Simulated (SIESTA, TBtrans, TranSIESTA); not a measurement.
# Green-function transport: two Pt(100) faces with their outer planes 2.6 Å apart, first of a series, part 3 of 4

How does the conductance change along a series of junctions, the first being two Pt(100) faces with their outer planes 2.6 Å apart? The current runs along the third cell vector; the first and last atoms are layers of the leads.

SIESTA 5.4.2, TranSIESTA 5.4.2 and TBtrans 5.4.2; PBE, numerical atomic orbitals (DZP), PseudoDojo norm-conserving files converted to PSML; Green functions with half-infinite leads (the session's first sound run).

So far, transmission at the Fermi level: step 4 (transmission at zero bias, case gap 2.6 Å) 1.28; step 6 (another cell, case gap 3.1 Å) 0.780. Also open channels of the lead: step 4 2.13.

## Step 8: Transmission at zero bias, case gap 3.6 Å

This step: PBE, numerical atomic orbitals (DZP), PseudoDojo norm-conserving files converted to PSML; open system by non-equilibrium Green functions (TBtrans 5.4.2).

File TBT.fdf:

```
TS.Voltage 0 eV
%block TBT.k
  18 0 0 0.0
  0 18 0 0.0
  0 0 1 0.0
%endblock TBT.k
%block TBT.Contour.line
  from -1.02 eV to 1.02 eV
  delta 0.04 eV
  method mid-rule
%endblock TBT.Contour.line
TBT.T.Bulk true
TBT.DOS.Gf true
TBT.T.Eig 0
TBT.Elecs.Eta 0.0001 eV
%include DEV.fdf
```

Started as:

```bash
> OMP_NUM_THREADS=1 mpirun -n 8 tbtrans TBT.fdf > s2.tbt0.out
```

Output:

```text
[set-up: chosen lines alone; mixer, timer, moment and ruler lines and repeats of a warning are left out throughout]
                           *  WELCOME TO TBtrans  *
reinit: Reading from file TBT.fdf
reinit: System Label: DEV
tbt: Number of transport k-points = 164
tbt: Electronic temperature (reference)             =  300.0000 K
tbt: No applied bias
tbt:           >> Electrodes <<
tbt: >> Left
tbt:   Chemical shift                               =    0.000000 eV
tbt:   Electronic temperature                       =  300.000000 K
[...]
tbt:   Chemical shift                               =    0.000000 eV
tbt:   Electronic temperature                       =  300.000000 K
tbt:   Electrode self-energy imaginary Eta          =  0.1000E-03 eV
ts:              >> TBtrans contour <<
 Left principal cell is perfect!
 Right principal cell is perfect!
Region (4): [A]-device
  [ 5 -- 8 ]
  [ 1 -- 4 ]
  [ 5 -- 7 ]
  [ 9 -- 12 ]
  [ 6 -- 8 ]
Region (3): [TRI] device region
tbt: [memory] sum of electrode and sparse: 4.662 MB
tbt: Estimated file size of DEV.TBT.nc: 7.379 MB
[...]
Currents (ensure entire Fermi function window):
Left -> Right, V [V] / I [A]:  0.00000     V /  0.00000     A
Left -> Right, V [V] / P [W]:  0.00000     V /  0.00000     W
```

It took 40 s on 8 MPI ranks of AMD EPYC 7B13 (Zen 3), shared host; peak memory 0.41 GiB.

One spin. Transmission against energy, zero at the Fermi level:

energy (eV), transmission and a bar from the least value:
```
   -1.000      0.464 ###########
   -0.920      0.495 ##############
   -0.880      0.505 ###############
   -0.800      0.485 #############
   -0.720      0.557 ####################
   -0.640      0.570 #####################
   -0.600      0.596 ########################
   -0.520      0.634 ###########################
   -0.440      0.660 ##############################
   -0.360      0.632 ###########################
   -0.320      0.608 #########################
   -0.280      0.643 ############################
   -0.240      0.613 #########################
   -0.160      0.588 #######################
   -0.120      0.526 #################
   -0.040      0.485 #############
    0.000      0.469 ###########
    0.040      0.416 ######
    0.120      0.400 ####
    0.160      0.404 #####
    0.240      0.375 ##
    0.320      0.366 #
    0.360      0.368 #
    0.440      0.364 #
    0.520      0.361 #
    0.600      0.359 
    0.640      0.357 
    0.720      0.356 
    0.800      0.357 
    0.880      0.364 #
    0.920      0.368 #
    1.000      0.388 ###
```

The conductance is 0.458 G0, 0.36 times that of the case gap 2.6 Å. Per area that is a resistance of 0.00222 Ω µm², or 1.74 fΩ m² once the contact resistance of the lead's 2.125 channels (thermal mean) is taken off.

## Step 9: Self-consistent junction, 0 V, case gap 4.1 Å

This step: PBE, numerical atomic orbitals (DZP), PseudoDojo norm-conserving files converted to PSML; open system by non-equilibrium Green functions (TranSIESTA 5.4.2).

Changed here: gap 4.1 Å.

File DEV.fdf:

```
SystemLabel DEV
NumberOfAtoms 12
NumberOfSpecies 1
%block ChemicalSpeciesLabel
  1 78 Pt
%endblock ChemicalSpeciesLabel
LatticeConstant 1.0 Ang
%block LatticeVectors
  2.807214 0.000000 0.000000
  0.000000 2.807214 0.000000
  0.000000 0.000000 25.935000
%endblock LatticeVectors
AtomicCoordinatesFormat Ang
%block AtomicCoordinatesAndAtomicSpecies
  0.000000 0.000000 0.992500 1
  1.403607 1.403607 2.977500 1
  0.000000 0.000000 4.962500 1
  1.403607 1.403607 6.947500 1
  0.000000 0.000000 8.932500 1
  1.403607 1.403607 10.917500 1
  0.000000 0.000000 15.017500 1
  1.403607 1.403607 17.002500 1
  0.000000 0.000000 18.987500 1
  1.403607 1.403607 20.972500 1
  0.000000 0.000000 22.957500 1
  1.403607 1.403607 24.942500 1
%endblock AtomicCoordinatesAndAtomicSpecies
XC.Functional GGA
XC.Authors PBE
PAO.BasisSize DZP
PAO.EnergyShift 0.01 Ry
PAO.SplitNorm 0.15
Mesh.Cutoff 300 Ry
ElectronicTemperature 300 K
Spin non-polarized
MaxSCFIterations 200
SCF.MustConverge true
SCF.DM.Tolerance 0.002
SCF.H.Tolerance 0.03 eV
TS.SCF.DM.Tolerance 0.0001
TS.SCF.H.Tolerance 2.205e-04 Ry
SCF.Mixer.Method Pulay
SCF.Mixer.Weight 0.05
SCF.Mixer.History 10
WriteMullikenPop 1
%block kgrid.MonkhorstPack
  10 0 0 0.0
  0 10 0 0.0
  0 0 2 0.0
%endblock kgrid.MonkhorstPack
%block TS.Elecs
  Left
  Right
%endblock TS.Elecs
%block TS.Elec.Left
  HS ELEC.TSHS
  DM-init bulk
  chemical-potential Left
  semi-inf-direction -A3
  electrode-position 1
  bulk true
  Eta 0.0001 eV
  Out-of-core true
  tbt.Out-of-core false
%endblock TS.Elec.Left
%block TS.Elec.Right
  HS ELEC.TSHS
  DM-init bulk
  chemical-potential Right
  semi-inf-direction +A3
  electrode-position end -1
  bulk true
  Eta 0.0001 eV
  Out-of-core true
  tbt.Out-of-core false
%endblock TS.Elec.Right
%block TS.ChemPots
  Left
  Right
%endblock TS.ChemPots
%block TS.ChemPot.Left
  mu V/2
  contour.eq
    begin
      C-Left
      T-Left
    end
%endblock TS.ChemPot.Left
%block TS.Contour.C-Left
  part circle
  from -120.0 eV + V/2 to -10 kT + V/2
  points 40
  method g-legendre
%endblock TS.Contour.C-Left
%block TS.Contour.T-Left
  part tail
  from prev to inf
  points 10
  method g-fermi
%endblock TS.Contour.T-Left
%block TS.ChemPot.Right
  mu -V/2
  contour.eq
    begin
      C-Right
      T-Right
    end
%endblock TS.ChemPot.Right
%block TS.Contour.C-Right
  part circle
  from -120.0 eV - V/2 to -10 kT - V/2
  points 40
  method g-legendre
%endblock TS.Contour.C-Right
%block TS.Contour.T-Right
  part tail
  from prev to inf
  points 10
  method g-fermi
%endblock TS.Contour.T-Right
TS.Elecs.Neglect.Principal true
TS.Contours.Eq.Pole 2.5 eV
%block TS.Contours.nEq
  neq
%endblock TS.Contours.nEq
%block TS.Contour.nEq.neq
  part line
  from -|V|/2 - 5 kT to |V|/2 + 5 kT
  delta 0.02 eV
  method mid-rule
%endblock TS.Contour.nEq.neq
Diag.ParallelOverK true
SaveElectrostaticPotential true
DM.UseSaveDM true
SolutionMethod transiesta
TS.Voltage 0 eV
TS.SCF.dQ.Converge false
TS.Contours.nEq.Eta 0.005 eV
```

Started as:

```bash
> OMP_NUM_THREADS=1 mpirun -n 8 siesta DEV.fdf > s3.scf0.out
```

Output:

```text
[...]
initatomlists: Number of atoms, orbitals, and projectors:     12   228   384
siesta: k-grid: Number of k-points = 116
ts: Voltage                                         =    0.0000 Volts
Attempting to read DM, EDM from TSDE file... Failed...
Attempting to read DM from file... Failed...
InitMesh: MESH = 30 x 30 x 288 = 259200
[...]
iscf     Eharris(eV)        E_KS(eV)     FreeEng(eV)     dDmax    Ef(eV) dHmax(eV)
[...]
ts-scf:   11   -52444.131367   -52443.715054   -52443.715054  0.003735 -2.743306  0.204429
[...]
ts-scf:   13   -52443.437238   -52443.483204   -52443.483204  0.000397 -2.743306  0.004883
ts-q:    71.320    71.307     0.687    71.307     0.687  0.358E-03
ts-scf:   14   -52443.484163   -52443.483670   -52443.483670  0.000012 -2.743306  0.001179
[...]
SCF Convergence by DM+H criterion
max |DM_out - DM_in|         :     0.0000120444
max |H_out - H_in|      (eV) :     0.0011785827
     Q(TS) - Q(dev)          :     0.0003581650
SCF cycle converged after 14 iterations
Total charge                  [Q]  :    216.00036
Excess charge                [dQ]  :  3.58165E-04
siesta:         Total =  -42627.620078
siesta:         Fermi =      -2.743306
Job completed
```

Wall time 75 s (8 MPI ranks); peak memory 1.5 GiB.

The open region is not held to a fixed charge; it ends 3.6e-4 electron over neutrality, which is small.

## Step 10: Transmission at zero bias, case gap 4.1 Å

This step: PBE, numerical atomic orbitals (DZP), PseudoDojo norm-conserving files converted to PSML; open system by non-equilibrium Green functions (TBtrans 5.4.2).

TBT.fdf is that of step 8.

Started as:

```bash
> OMP_NUM_THREADS=1 mpirun -n 8 tbtrans TBT.fdf > s3.tbt0.out
```

Output:

```text
[set-up: chosen lines alone; mixer, timer, moment and ruler lines and repeats of a warning are left out throughout]
                           *  WELCOME TO TBtrans  *
reinit: Reading from file TBT.fdf
reinit: System Label: DEV
tbt: Number of transport k-points = 164
tbt: Electronic temperature (reference)             =  300.0000 K
tbt: No applied bias
tbt:           >> Electrodes <<
tbt: >> Left
tbt:   Chemical shift                               =    0.000000 eV
tbt:   Electronic temperature                       =  300.000000 K
[...]
tbt:   Chemical shift                               =    0.000000 eV
tbt:   Electronic temperature                       =  300.000000 K
tbt:   Electrode self-energy imaginary Eta          =  0.1000E-03 eV
ts:              >> TBtrans contour <<
 Left principal cell is perfect!
 Right principal cell is perfect!
Region (4): [A]-device
  [ 5 -- 8 ]
  [ 1 -- 4 ]
  [ 5 -- 6 ]
  [ 9 -- 12 ]
  [ 7 -- 8 ]
Region (3): [TRI] device region
tbt: [memory] sum of electrode and sparse: 4.595 MB
tbt: Estimated file size of DEV.TBT.nc: 7.379 MB
[...]
Currents (ensure entire Fermi function window):
Left -> Right, V [V] / I [A]:  0.00000     V /  0.00000     A
Left -> Right, V [V] / P [W]:  0.00000     V /  0.00000     W
```

The job ended after 39 s (8 MPI ranks; peak memory 0.37 GiB).

One spin. The transmission by energy, zero at the Fermi level:

| energy (eV) | transmission |
| --- | --- |
| -1.000 | 0.323 |
| -0.920 | 0.339 |
| -0.800 | 0.364 |
| -0.720 | 0.399 |
| -0.600 | 0.385 |
| -0.520 | 0.395 |
| -0.480 | 0.397 |
| -0.440 | 0.371 |
| -0.320 | 0.329 |
| -0.240 | 0.333 |
| -0.160 | 0.306 |
| -0.040 | 0.252 |
| 0.000 | 0.255 |
| 0.040 | 0.229 |
| 0.160 | 0.219 |
| 0.240 | 0.204 |
| 0.320 | 0.198 |
| 0.440 | 0.195 |
| 0.520 | 0.193 |
| 0.600 | 0.191 |
| 0.720 | 0.191 |
| 0.800 | 0.192 |
| 0.920 | 0.198 |
| 1.000 | 0.211 |

The conductance is 0.247 G0, 0.19 times that of the case gap 2.6 Å. Per area that is a resistance of 0.00412 Ω µm², or 3.64 fΩ m² once the contact resistance of the lead's 2.125 channels (thermal mean) is taken off.

## Step 11: The junction at zero bias, case gap 4.6 Å

This step: PBE, numerical atomic orbitals (DZP), PseudoDojo norm-conserving files converted to PSML; open system by non-equilibrium Green functions (TranSIESTA 5.4.2).

Changed here: gap 4.6 Å.

DEV.fdf: that of step 9 with these lines changed.

```diff
@@ -10,3 +10,3 @@
   0.000000 2.807214 0.000000
-  0.000000 0.000000 25.935000
+  0.000000 0.000000 26.435000
 %endblock LatticeVectors
@@ -20,8 +20,8 @@
   1.403607 1.403607 10.917500 1
-  0.000000 0.000000 15.017500 1
-  1.403607 1.403607 17.002500 1
-  0.000000 0.000000 18.987500 1
-  1.403607 1.403607 20.972500 1
-  0.000000 0.000000 22.957500 1
-  1.403607 1.403607 24.942500 1
+  0.000000 0.000000 15.517500 1
+  1.403607 1.403607 17.502500 1
+  0.000000 0.000000 19.487500 1
+  1.403607 1.403607 21.472500 1
+  0.000000 0.000000 23.457500 1
+  1.403607 1.403607 25.442500 1
 %endblock AtomicCoordinatesAndAtomicSpecies
```

Started as:

```bash
> OMP_NUM_THREADS=1 mpirun -n 8 siesta DEV.fdf > s4.scf0.out
```

Output:

```text
[...]
initatomlists: Number of atoms, orbitals, and projectors:     12   228   384
siesta: k-grid: Number of k-points = 116
ts: Voltage                                         =    0.0000 Volts
Attempting to read DM, EDM from TSDE file... Failed...
Attempting to read DM from file... Failed...
InitMesh: MESH = 30 x 30 x 288 = 259200
[...]
iscf     Eharris(eV)        E_KS(eV)     FreeEng(eV)     dDmax    Ef(eV) dHmax(eV)
[...]
ts-scf:   16   -52443.343078   -52443.326053   -52443.326053  0.000392 -2.745023  0.020638
[...]
ts-scf:   18   -52443.338233   -52443.324471   -52443.324471  0.000180 -2.745023  0.010062
ts-q:    71.324    71.307     0.685    71.307     0.685  0.301E-03
ts-scf:   19   -52443.312501   -52443.318549   -52443.318549  0.000054 -2.745023  0.000673
[...]
SCF Convergence by DM+H criterion
max |DM_out - DM_in|         :     0.0000542603
max |H_out - H_in|      (eV) :     0.0006733046
     Q(TS) - Q(dev)          :     0.0003009307
SCF cycle converged after 19 iterations
Total charge                  [Q]  :    216.00030
Excess charge                [dQ]  :  3.00931E-04
siesta:         Total =  -42627.454957
siesta:         Fermi =      -2.745023
Job completed
```

It took 78 s on 8 MPI ranks; peak memory 1.5 GiB.

The open region is not held to a fixed charge; it ends 3.0e-4 electron over neutrality, which is small.

## Step 12: Transmission at zero bias, case gap 4.6 Å

This step: PBE, numerical atomic orbitals (DZP), PseudoDojo norm-conserving files converted to PSML; open system by non-equilibrium Green functions (TBtrans 5.4.2).

TBT.fdf is that of step 10.

Started as:

```bash
> OMP_NUM_THREADS=1 mpirun -n 8 tbtrans TBT.fdf > s4.tbt0.out
```

Output:

```text
[set-up: chosen lines alone; mixer, timer, moment and ruler lines and repeats of a warning are left out throughout]
                           *  WELCOME TO TBtrans  *
reinit: Reading from file TBT.fdf
reinit: System Label: DEV
tbt: Number of transport k-points = 164
tbt: Electronic temperature (reference)             =  300.0000 K
tbt: No applied bias
tbt:           >> Electrodes <<
tbt: >> Left
tbt:   Chemical shift                               =    0.000000 eV
tbt:   Electronic temperature                       =  300.000000 K
[...]
tbt:   Chemical shift                               =    0.000000 eV
tbt:   Electronic temperature                       =  300.000000 K
tbt:   Electrode self-energy imaginary Eta          =  0.1000E-03 eV
ts:              >> TBtrans contour <<
 Left principal cell is perfect!
 Right principal cell is perfect!
Region (4): [A]-device
  [ 5 -- 8 ]
  [ 1 -- 4 ]
  [ 5 -- 6 ]
  [ 9 -- 12 ]
  [ 7 -- 8 ]
Region (3): [TRI] device region
tbt: [memory] sum of electrode and sparse: 4.584 MB
tbt: Estimated file size of DEV.TBT.nc: 7.379 MB
[...]
Currents (ensure entire Fermi function window):
Left -> Right, V [V] / I [A]:  0.00000     V /  0.00000     A
Left -> Right, V [V] / P [W]:  0.00000     V /  0.00000     W
```

Elapsed: 40 s, on 8 MPI ranks; peak memory 0.37 GiB.

One spin. The transmission by energy, zero at the Fermi level:

| energy (eV) | transmission |
| --- | --- |
| -1.000 | 0.179 |
| -0.960 | 0.204 |
| -0.880 | 0.210 |
| -0.840 | 0.182 |
| -0.800 | 0.198 |
| -0.760 | 0.212 |
| -0.720 | 0.205 |
| -0.680 | 0.194 |
| -0.640 | 0.199 |
| -0.560 | 0.184 |
| -0.520 | 0.172 |
| -0.480 | 0.190 |
| -0.440 | 0.149 |
| -0.400 | 0.142 |
| -0.360 | 0.146 |
| -0.280 | 0.142 |
| -0.240 | 0.139 |
| -0.200 | 0.127 |
| -0.120 | 0.118 |
| -0.080 | 0.109 |
| -0.040 | 0.102 |
| 0.000 | 0.109 |
| 0.040 | 0.101 |
| 0.080 | 0.103 |
| 0.120 | 0.0983 |
| 0.200 | 0.0924 |
| 0.240 | 0.0881 |
| 0.280 | 0.0862 |
| 0.360 | 0.0849 |
| 0.400 | 0.0842 |
| 0.440 | 0.0837 |
| 0.520 | 0.0830 |
| 0.560 | 0.0828 |
| 0.640 | 0.0828 |
| 0.680 | 0.0830 |
| 0.720 | 0.0833 |
| 0.800 | 0.0843 |
| 0.840 | 0.0851 |
| 0.880 | 0.0861 |
| 0.960 | 0.0886 |
| 1.000 | 0.0918 |

The conductance is 0.105 G0, 0.082 times that of the case gap 2.6 Å. Per area that is a resistance of 0.00969 Ω µm².

## Step 13: Self-consistent junction, 0 V, case gap 5.2 Å

This step: PBE, numerical atomic orbitals (DZP), PseudoDojo norm-conserving files converted to PSML; open system by non-equilibrium Green functions (TranSIESTA 5.4.2).

Changed here: gap 5.2 Å.

DEV.fdf: that of step 11 with these lines changed.

```diff
@@ -10,3 +10,3 @@
   0.000000 2.807214 0.000000
-  0.000000 0.000000 26.435000
+  0.000000 0.000000 27.035000
 %endblock LatticeVectors
@@ -20,8 +20,8 @@
   1.403607 1.403607 10.917500 1
-  0.000000 0.000000 15.517500 1
-  1.403607 1.403607 17.502500 1
-  0.000000 0.000000 19.487500 1
-  1.403607 1.403607 21.472500 1
-  0.000000 0.000000 23.457500 1
-  1.403607 1.403607 25.442500 1
+  0.000000 0.000000 16.117500 1
+  1.403607 1.403607 18.102500 1
+  0.000000 0.000000 20.087500 1
+  1.403607 1.403607 22.072500 1
+  0.000000 0.000000 24.057500 1
+  1.403607 1.403607 26.042500 1
 %endblock AtomicCoordinatesAndAtomicSpecies
```

Started as:

```bash
> OMP_NUM_THREADS=1 mpirun -n 8 siesta DEV.fdf > s5.scf0.out
```

Output:

```text
[...]
initatomlists: Number of atoms, orbitals, and projectors:     12   228   384
siesta: k-grid: Number of k-points = 116
ts: Voltage                                         =    0.0000 Volts
Attempting to read DM, EDM from TSDE file... Failed...
Attempting to read DM from file... Failed...
InitMesh: MESH = 30 x 30 x 288 = 259200
[...]
iscf     Eharris(eV)        E_KS(eV)     FreeEng(eV)     dDmax    Ef(eV) dHmax(eV)
[...]
ts-scf:   52   -52443.216427   -52443.217670   -52443.217670  0.000060 -2.743120  0.009192
[...]
ts-scf:   54   -52443.235087   -52443.228027   -52443.228027  0.000106 -2.743120  0.002039
ts-q:    71.326    71.307     0.684    71.307     0.684  0.421E-03
ts-scf:   55   -52443.229585   -52443.228804   -52443.228804  0.000020 -2.743120  0.002418
[...]
SCF Convergence by DM+H criterion
max |DM_out - DM_in|         :     0.0000200382
max |H_out - H_in|      (eV) :     0.0024182694
     Q(TS) - Q(dev)          :     0.0004206763
SCF cycle converged after 55 iterations
Total charge                  [Q]  :    216.00042
Excess charge                [dQ]  :  4.20676E-04
siesta:         Total =  -42627.365212
siesta:         Fermi =      -2.743120
Job completed
```

Run time: 2.4 min. Hardware: 8 MPI ranks; peak memory 1.5 GiB.

The open region is not held to a fixed charge; it ends 4.2e-4 electron over neutrality, which is small.

(Part 3 of 4 ends here.)

[Logs are printed without paths, hosts, clocks, repeated set-up lines and the standing remarks that a program may print on its own settings, such as how far it seeks lower states.]

[Hosts, paths, dates, database ids (printed as entryN), source tags and the programs' standing remarks are cut or masked in the printed files.]

[The hand estimate by Mott's formula is printed only where it lies within 25 % of the full integral.]
